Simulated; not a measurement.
# Phonon-limited resistivity of Zr (P6_3/mmc), part 2 of 3

Aim: how strongly do electrons couple to phonons in Zr (P6_3/mmc), and what resistivity does that give?

DFT PBE, scalar-relativistic, plane waves, PAW; PAW set soft_1.

So far. Step 2 (Relaxing cell and atoms): The largest force is now zero by symmetry and the largest stress component 0.015 GPa. Step 3 (Relaxing tightly for phonons): The largest force is now zero by symmetry and the largest stress component 0.0017 GPa, small enough for phonons. The relaxed cell has a = 3.235, c = 5.165 Å (conventional setting).

## Step 4: Electron–phonon run: q 3×3×2, k 9×9×4, scattering 12×12×8

Phonons, couplings and the Boltzmann equation in one run.

Contents of input.yaml:

```yaml
crystal:
  lattice:
    - [3.2349151211, 0.0, 0.0]
    - [-1.6174575605, 2.801518674, 0.0]
    - [0.0, 0.0, 5.1645562949]
  atoms:
    - { symbol: Zr, position: [0.3333333333, 0.6666666667, 0.25] }
    - { symbol: Zr, position: [0.6666666667, 0.3333333333, 0.75] }
kpoints:
  mp_grid: { grid: [9, 9, 4] }
hamiltonian:
  xc: pbe
  pseudopotentials: { kind: paw, paw: { folder: soft_1 } }
scf:
  occupations: { method: methfessel_paxton, width: 0.2 }
output:
  eigenvalues: true
phonons:
  method: dfpt
  qmesh: [3, 3, 2]
  temperatures: { t_max: 1000, t_step: 50 }
  qpath:
    path:
      - [[0.0, 0.0, 0.0], [0.5, 0.0, 0.0], [0.33333333, 0.33333333, 0.0], [0.0, 0.0, 0.0], [0.0, 0.0, 0.5], [0.5, 0.0, 0.5], [0.33333333, 0.33333333, 0.5], [0.0, 0.0, 0.5]]
      - [[0.5, 0.0, 0.5], [0.5, 0.0, 0.0]]
    npoints: 6
  electrical_resistivity:
    mesh: [12, 12, 8]
    temperatures: [20.0, 50.0, 80.0, 100.0, 150.0, 200.0, 273.0, 300.0, 400.0, 500.0, 600.0, 800.0]
  superconductivity: { mesh: [12, 12, 8] }
```

Run with:

```sh
$ dft run input.yaml --threads 16 --pin off --max-ram 92160MiB --backend cuda --events-out ev --progress --plain --runs-dir out --max-vram 78GiB
```

Numbers of over 12 decimals in the logs are rounded to 6 here.

The program printed:

```text
[...]
Crystal: 2 atoms, lattice volume = 46.805 Å³
Basis set: ecut = 420 eV, 941 PW (Γ), exchange–correlation on 48×48×72 points (8 copies of the dense FFT grid, shifted against one another)
Bands: 16, of which v1, the nominal top of the filled ones, is band 12 counted from 1 (11 counted from 0)
Symmetry: 24 space group operations
k-points: 36 of 324
[...]
SCF iter   1: F=—  HF=-8367.901680 eV  |F-HF|=—  |Δ(HF+E_count)|=         —  Δρ=2.92e-2  dr2=5.17e-1  ethr=3.10e-3  ⟨swp⟩=5.1  Hψ=5325  notcnv=0
automatic band count: the SCF goes on with 20 bands, as 16 were too few: they end inside the smearing window of the response
[...]
SCF iter   2: F=—  HF=-8367.788305 eV  |F-HF|=—  |Δ(HF+E_count)|=   1.13e-1  S|Δr|=    0.00e0  Δρ=1.83e-2  dr2=1.96e-1  ethr=2.15e-3  ⟨swp⟩=1.9  Hψ=1149  notcnv=0  defer=6
[...]
SCF iter   9: F=-8367.731252 eV  HF=-8367.731252 eV  |F-HF|=0.00e0  |Δ(HF+E_count)|=  7.28e-12  S|Δr|=    0.00e0  Δρ=2.47e-8  dr2=1.49e-13  ethr=1.00e-12  ⟨swp⟩=6.9  Hψ=2606  notcnv=0
SCF 1 converged in 9 iterations: F = -8367.731252 eV  dr2 = 1.49e-13
[...]
NSCF: frozen V_eff on 36 k-points, pencils in batches of 32, up to order 80
[...]
NSCF: frozen V_eff on 36 k-points
[...]
DFPT response loops at q = (0, 0, 0) (fractional): preconditioner auto → Kerker (q_TF=auto, 2.441 Å⁻¹) (partly filled bands, converged f_vac=0.000); β = 1.00, the filter's whole step (`scf.mixing.beta` (0.50) is not read by the response loops under this deck's `scf.mixing.preconditioner`; to damp them name `kerker` or `kerker_dos`, under which they read `scf.mixing.beta`, and type it under 1.00, their step now; both keys bind the ground state too); Anderson in place of MSR1; while a model of the screening serves, it and β = 1 on shorter waves in the place of filter and β
[...]
Bands: 20, of which v1, the nominal top of the filled ones, is band 12 counted from 1 (11 counted from 0)
[...]
SCF iter   1: F=—  HF=-8367.901680 eV  |F-HF|=—  |Δ(HF+E_count)|=         —  Δρ=2.92e-2  dr2=5.17e-1  ethr=3.10e-3  ⟨swp⟩=5.1  Hψ=2923  notcnv=0
[...]
SCF iter   3: F=—  HF=-8367.731138 eV  |F-HF|=—  |Δ(HF+E_count)|=   5.72e-2  S|Δr|=    0.00e0  Δρ=2.25e-3  dr2=1.62e-3  ethr=8.16e-4  ⟨swp⟩=3.0  Hψ=1362  notcnv=0  defer=6
[...]
SCF 2 converged in 9 iterations: F = -8367.731252 eV  dr2 = 1.51e-13
[...]
SCF converged after 9 iterations
[...]
Hall coefficient in a weak field at 50 K (a third of the trace): 7.523e-11 m³/C (how far it moves between the two finest meshes is not known); by each state's relaxation time: 4.316e-11 m³/C; by a constant relaxation time: -1.163e-11 m³/C
  mean free path at 80 K (of a tensor a third of its trace): 18.0 nm by what each carries, 15.4 by the Fermi surface alone
[...]
the resistivity times a path that all electrons share, by the Fermi surface of the deck's mesh alone (a third of the trace): 1.301e-15 Ω·m²
  not converged in the mesh (λ; λ_tr; the resistivity at 20 K by 9.39 %; the resistivity at 50 K by 8.74 %; the resistivity at 80 K by 9.30 %; the resistivity at 100 K by 10.54 %; the resistivity at 150 K by 13.34 %; the resistivity at 200 K by 14.42 %; the resistivity at 273 K by 14.57 %; the resistivity at 300 K by 14.42 %; the resistivity at 400 K by 12.61 %; the resistivity at 500 K by 10.40 %; the resistivity at [...]
  vibrations of 18 cells: unjudged by the run; compare a larger repeat
  the changes of the potential over all sites missed a rigid shift's by 0.00 % (the site terms' by 0.00 %)
  at the force constants' own smearing the fine mesh and the k-points of their solves give squared frequencies that differ by 19.2 % of the larger at the most, at (0, 0, 0)
--- Superconductivity: potentials and phonons of a 3×3×2 supercell ---
           mesh         λ    ħω_log (meV)  μ* declared at (meV)
        12×12×8    0.6194          12.692               14.521
          6×6×4    0.5952          12.406               14.195
  λ by the species' shares of the modes' patterns: Zr 0.6194
  with the Fermi level up to 24.8 meV (the hardest mode) off, states and modes as they are: density of states 0.8902 to 1.0338 /eV of one spin and cell, λ 0.5538 to 0.6733
  transition temperature on the deck's mesh (K), isotropic and anisotropic, restricted to the Fermi surface (FSR) and over the full bandwidth (FBW), and the last with the density of states resolved in a narrower window:
        μ*   McMillan   Allen–Dynes      iso. FSR      iso. FBW    aniso. FSR    aniso. FBW  narrow window
      0.08      4.478         4.626         4.363         4.355         4.555         4.564          4.560
      0.10      3.701         3.812         3.514         3.509         3.701         3.711          3.707
      0.12      2.988         3.071         2.763         2.760         2.943         2.953          2.949
      0.13      2.658         2.729         2.426         2.424         2.601         2.611          2.606
      0.14      2.347         2.406         2.114         2.112         2.283         2.293          2.288
      0.16      1.782         1.824         1.564         1.564         1.722         1.731          1.725
      0.20      0.899         0.918         0.757         0.757         0.881         0.888          0.881
  isotope coefficients −∂ln Tc/∂ln M under μ* = 0.13, the force constants as they are, of the isotropic transitions restricted to the Fermi surface and over the full bandwidth: Zr 0.387 and 0.385
  gaps at the Fermi level over the full bandwidth under μ* = 0.1, 0.928 K: 0.370 to 0.705 meV
[...]
not converged in the mesh (λ, the transition temperature): between neighbouring meshes, the two finest first, λ moves by 3.90 % and the anisotropic transition temperature over the full bandwidth at μ* = 0.13 by 13.26 %; converged means that the two finest part by at most 2.00 % and 5.00 %
  vibrations of 18 cells: unjudged by the run; compare a larger repeat
[...]
```

It took 21 s on 1 × NVIDIA GB200 with 16 threads of Arm Neoverse V2, shared host; peak memory 2.4 GiB; 3 min of CPU time.

Numbers from this step:

```
zero point energy                                                              : 0.04824 eV/cell
share of imaginary modes in the plain interpolation between solved wavevectors : 0
highest frequency, solved or plainly interpolated                              : 196.2 cm⁻¹
Debye temperature (second moment)                                              : 252 K
resistivity at 300 K                                                           : 44.48 μΩ cm, mean of the axes
coupling constant λ                                                            : 0.6194
density of states at the Fermi level                                           : 0.9786 states/eV a spin and cell
log mean phonon energy ħω_log                                                  : 12.69 meV
transport coupling constant λ_tr                                               : 0.6642, 0.6642, 0.6715 (xx, yy, zz)
Drude plasma energy                                                            : 4.11, 4.11, 4.258 eV (xx, yy, zz)
resistivity times mean free path                                               : 14.62, 14.62, 9.798 × 10⁻¹⁶ Ω m² (xx, yy, zz)
second-moment phonon energy ħω₂                                                : 14.52 meV
coupling λ by branch                                                           : 0.179, 0.125, 0.0739, 0.0836, 0.0783, 0.0803 (branches by rank of frequency)
```

Phonon-limited, linearised Boltzmann equation on a 12x12x8 mesh. Table of resistivity by temperature; values in μΩ cm:

| temperature (K) | along x | along z |
| --- | --- | --- |
| 20 | 0.127 | 0.114 |
| 50 | 3.31 | 2.93 |
| 80 | 8.66 | 7.92 |
| 100 | 12.3 | 11.4 |
| 150 | 21.0 | 19.7 |
| 200 | 29.2 | 27.7 |
| 273 | 40.8 | 39.3 |
| 300 | 45.0 | 43.5 |
| 400 | 60.1 | 59.3 |
| 500 | 74.7 | 75.3 |
| 600 | 88.9 | 91.4 |
| 800 | 116 | 124 |

By its own test the run is not converged in the mesh. λ = 0.619 and 44.5 μΩ cm at 300 K. The run's own test puts 14 % between its two finest meshes on the component of the resistivity at 300 K that moves most, so it is not converged.

## Step 5: Resistivity: q 3×3×2, k 9×9×6, scattering 18×18×8

The next rung changes the k mesh of the density and its response; the scattering mesh, which samples the Fermi surface.

Edit input.yaml of step 4 so:

```diff
@@ -9,3 +9,3 @@
 kpoints:
-  mp_grid: { grid: [9, 9, 4] }
+  mp_grid: { grid: [9, 9, 6] }
 hamiltonian:
@@ -27,4 +27,4 @@
   electrical_resistivity:
-    mesh: [12, 12, 8]
+    mesh: [18, 18, 8]
     temperatures: [20.0, 50.0, 80.0, 100.0, 150.0, 200.0, 273.0, 300.0, 400.0, 500.0, 600.0, 800.0]
-  superconductivity: { mesh: [12, 12, 8] }
+  superconductivity: { mesh: [18, 18, 8] }
```

The program printed:

```text
[...]
Crystal: 2 atoms, lattice volume = 46.805 Å³
Basis set: ecut = 420 eV, 941 PW (Γ), exchange–correlation on 48×48×72 points (8 copies of the dense FFT grid, shifted against one another)
Bands: 16, of which v1, the nominal top of the filled ones, is band 12 counted from 1 (11 counted from 0)
Symmetry: 24 space group operations
k-points: 48 of 486
[...]
0.12      2.250         2.305         2.054         2.060         2.190         2.197          2.196
      0.13      1.963         2.009         1.768         1.775         1.899         1.908          1.905
      0.14      1.697         1.735         1.507         1.517         1.633         1.644          1.638
      0.16      1.226         1.251         1.061         1.075         1.175         1.190          1.181
      0.20      0.537         0.546         0.448         0.467         0.531         0.553          0.539
[...]
vibrations of 18 cells: unjudged by the run; compare a larger repeat
[...]
[key lines of the parts left out:]
SCF converged after 9 iterations
```

Wall time 30 s (1 × NVIDIA GB200 with 16 threads); peak memory 2.5 GiB.

This step gave:

```
zero point energy                                 : 0.04717 eV/cell
highest frequency, solved or plainly interpolated : 201.2 cm⁻¹
Debye temperature (second moment)                 : 247 K
resistivity at 300 K                              : 45.91 μΩ cm, mean of the axes
coupling constant λ                               : 0.5728
density of states at the Fermi level              : 0.8856 states/eV a spin and cell
log mean phonon energy ħω_log                     : 12.55 meV
transport coupling constant λ_tr                  : 0.6096, 0.6096, 0.6204 (xx, yy, zz)
Drude plasma energy                               : 3.94, 3.94, 4.168 eV (xx, yy, zz)
resistivity times mean free path                  : 15.63, 15.63, 10.76 × 10⁻¹⁶ Ω m² (xx, yy, zz)
second-moment phonon energy ħω₂                   : 14.42 meV
coupling λ by branch                              : 0.168, 0.114, 0.0665, 0.0786, 0.0714, 0.0738 (branches by rank of frequency)
```

The Eliashberg function α²F by phonon energy; read off at these points:

| phonon energy (meV) | α²F | α²F tr |
| --- | --- | --- |
| 1.0 | 1.6e-4 | 0 |
| 2.0 | 0.00197 | 5.6e-4 |
| 3.0 | 0.00496 | 0.00168 |
| 4.0 | 0.00845 | 0.00364 |
| 5.0 | 0.0131 | 0.00719 |
| 6.0 | 0.0199 | 0.0131 |
| 7.0 | 0.0380 | 0.0368 |
| 8.0 | 0.117 | 0.155 |
| 9.0 | 0.253 | 0.308 |
| 10.0 | 0.574 | 0.652 |
| 11.0 | 0.266 | 0.285 |
| 12.0 | 0.186 | 0.198 |
| 13.0 | 0.166 | 0.181 |
| 14.0 | 0.135 | 0.154 |
| 15.0 | 0.104 | 0.136 |
| 16.0 | 0.155 | 0.182 |
| 17.0 | 0.193 | 0.212 |
| 18.0 | 0.458 | 0.461 |
| 19.0 | 0.368 | 0.346 |
| 20.0 | 0.304 | 0.297 |
| 20.7 | 0.330 | 0.323 |
| 21.0 | 0.313 | 0.295 |
| 22.0 | 0.266 | 0.234 |
| 23.0 | 0.0614 | 0.0659 |
| 24.0 | 0.0171 | 0.0175 |

By its own test the run is not converged in the mesh. λ = 0.573 and 45.9 μΩ cm at 300 K, against 0.619 and 44.5 in the run with q 3×3×2, k 9×9×4, scattering 12×12×8 (-7.5 % and +3.2 %). The run's own test puts 18 % between its two finest meshes on the component of the resistivity at 300 K that moves most, more than that change. By the run's own test λ moves by 20 % between its two finest scattering meshes.

## Step 6: Coupling and resistivity: q 6×6×3, k 12×12×6, scattering 24×24×12

The next rung changes the q mesh, which sets the reach of the force constants and couplings; the k mesh of the density and its response; the scattering mesh, which samples the Fermi surface.

input.yaml, the sections that differ from step 5:

```yaml
kpoints:
  mp_grid: { grid: [12, 12, 6] }
phonons:
  method: dfpt
  qmesh: [6, 6, 3]
  temperatures: { t_max: 1000, t_step: 50 }
  qpath:
    path:
      - [[0.0, 0.0, 0.0], [0.5, 0.0, 0.0], [0.33333333, 0.33333333, 0.0], [0.0, 0.0, 0.0], [0.0, 0.0, 0.5], [0.5, 0.0, 0.5], [0.33333333, 0.33333333, 0.5], [0.0, 0.0, 0.5]]
      - [[0.5, 0.0, 0.5], [0.5, 0.0, 0.0]]
    npoints: 6
  electrical_resistivity:
    mesh: [24, 24, 12]
    temperatures: [20.0, 50.0, 80.0, 100.0, 150.0, 200.0, 273.0, 300.0, 400.0, 500.0, 600.0, 800.0]
  superconductivity: { mesh: [24, 24, 12] }
# crystal, hamiltonian, scf, output: as in step 5
```

The program printed:

```text
[...]
Crystal: 2 atoms, lattice volume = 46.805 Å³
Basis set: ecut = 420 eV, 941 PW (Γ), exchange–correlation on 48×48×72 points (8 copies of the dense FFT grid, shifted against one another)
Bands: 16, of which v1, the nominal top of the filled ones, is band 12 counted from 1 (11 counted from 0)
Symmetry: 24 space group operations
k-points: 76 of 864
[...]
0.16      1.565         1.600         1.364         1.365         1.496         1.502          1.497
      0.20      0.756         0.771         0.632         0.635         0.733         0.740          0.734
[...]
not converged in the mesh (the transition temperature): between neighbouring meshes, the two finest first, λ moves by 1.86 % and 10.19 % and the anisotropic transition temperature over the full bandwidth at μ* = 0.13 by 7.04 % and 55.82 %; converged means that the two finest part by at most 2.00 % and 5.00 %
  vibrations of 108 cells: unjudged by the run; compare a larger repeat
[...]
[key lines of the parts left out:]
SCF converged after 9 iterations
```

Run time: 1.7 min. Hardware: 1 × NVIDIA GB200 with 16 threads; peak memory 8.3 GiB; 13 min of CPU time.

Numbers from this step:

- zero point energy: 0.04608 eV/cell
- highest frequency, solved or plainly interpolated: 202.8 cm⁻¹
- Debye temperature (second moment): 241 K
- resistivity at 300 K: 46.87 μΩ cm, mean of the axes
- coupling constant λ: 0.6033
- density of states at the Fermi level: 0.9363 states/eV a spin and cell
- log mean phonon energy ħω_log: 12.52 meV
- transport coupling constant λ_tr: 0.6428, 0.6428, 0.6626 (xx, yy, zz)
- Drude plasma energy: 3.889, 3.889, 4.173 eV (xx, yy, zz)
- resistivity times mean free path: 15.45, 15.45, 11.06 × 10⁻¹⁶ Ω m² (xx, yy, zz)
- second-moment phonon energy ħω₂: 14.41 meV
- coupling λ by branch: 0.182, 0.121, 0.0659, 0.0843, 0.0758, 0.0742 (branches by rank of frequency)

By its own test the run is not converged in the mesh. λ = 0.603 and 46.9 μΩ cm at 300 K, against 0.573 and 45.9 in the run with q 3×3×2, k 9×9×6, scattering 18×18×8 (+5.3 % and +2.1 %).

## Step 7: Coupling and resistivity: q 6×6×3, k 18×18×9, scattering 30×30×16

The next rung changes the k mesh of the density and its response; the scattering mesh, which samples the Fermi surface.

Edit input.yaml of step 6 so:

```diff
@@ -9,3 +9,3 @@
 kpoints:
-  mp_grid: { grid: [12, 12, 6] }
+  mp_grid: { grid: [18, 18, 9] }
 hamiltonian:
@@ -27,4 +27,4 @@
   electrical_resistivity:
-    mesh: [24, 24, 12]
+    mesh: [30, 30, 16]
     temperatures: [20.0, 50.0, 80.0, 100.0, 150.0, 200.0, 273.0, 300.0, 400.0, 500.0, 600.0, 800.0]
-  superconductivity: { mesh: [24, 24, 12] }
+  superconductivity: { mesh: [30, 30, 16] }
```

The program printed:

```text
[...]
Crystal: 2 atoms, lattice volume = 46.805 Å³
Basis set: ecut = 420 eV, 941 PW (Γ), exchange–correlation on 48×48×72 points (8 copies of the dense FFT grid, shifted against one another)
Bands: 16, of which v1, the nominal top of the filled ones, is band 12 counted from 1 (11 counted from 0)
Symmetry: 24 space group operations
k-points: 185 of 2916
[...]
0.12      2.568         2.635         2.356         2.375         2.501         2.532          2.530
      0.13      2.263         2.319         2.048         2.065         2.188         2.215          2.213
      0.14      1.977         2.024         1.765         1.780         1.900         1.925          1.921
      0.16      1.465         1.497         1.274         1.287         1.397         1.417          1.413
      0.20      0.690         0.703         0.576         0.585         0.669         0.683          0.677
[...]
vibrations of 108 cells: unjudged by the run; compare a larger repeat
[...]
[key lines of the parts left out:]
SCF converged after 9 iterations
```

Run time: 2.6 min. Hardware: 1 × NVIDIA GB200 with 16 threads; peak memory 15 GiB; 24 min of CPU time.

This step gave:

| Item | Value |
| --- | --- |
| zero point energy | 0.04631 eV/cell |
| highest frequency, solved or plainly interpolated | 200.4 cm⁻¹ |
| Debye temperature (second moment) | 242 K |
| resistivity at 300 K | 46.74 μΩ cm, mean of the axes |
| coupling constant λ | 0.5948 |
| density of states at the Fermi level | 0.9284 states/eV a spin and cell |
| log mean phonon energy ħω_log | 12.51 meV |
| transport coupling constant λ_tr | 0.6381, 0.6381, 0.6533 (xx, yy, zz) |
| Drude plasma energy | 3.871, 3.871, 4.241 eV (xx, yy, zz) |
| resistivity times mean free path | 15.58, 15.58, 10.72 × 10⁻¹⁶ Ω m² (xx, yy, zz) |
| second-moment phonon energy ħω₂ | 14.39 meV |
| coupling λ by branch | 0.18, 0.119, 0.0651, 0.0839, 0.0738, 0.0724 (branches by rank of frequency) |

By its own test the run is not converged in the mesh. λ = 0.595 and 46.7 μΩ cm at 300 K, against 0.603 and 46.9 in the run with q 6×6×3, k 12×12×6, scattering 24×24×12 (-1.4 % and -0.3 %).

(Continued in part 3 of 3.)

[Logs are printed without paths, hosts, clocks, repeated set-up lines and the standing remarks that a program may print on its own settings, such as how far it seeks lower states.]

[Hosts, paths, dates, database ids (printed as entryN), source tags and the programs' standing remarks are cut or masked in the printed files.]
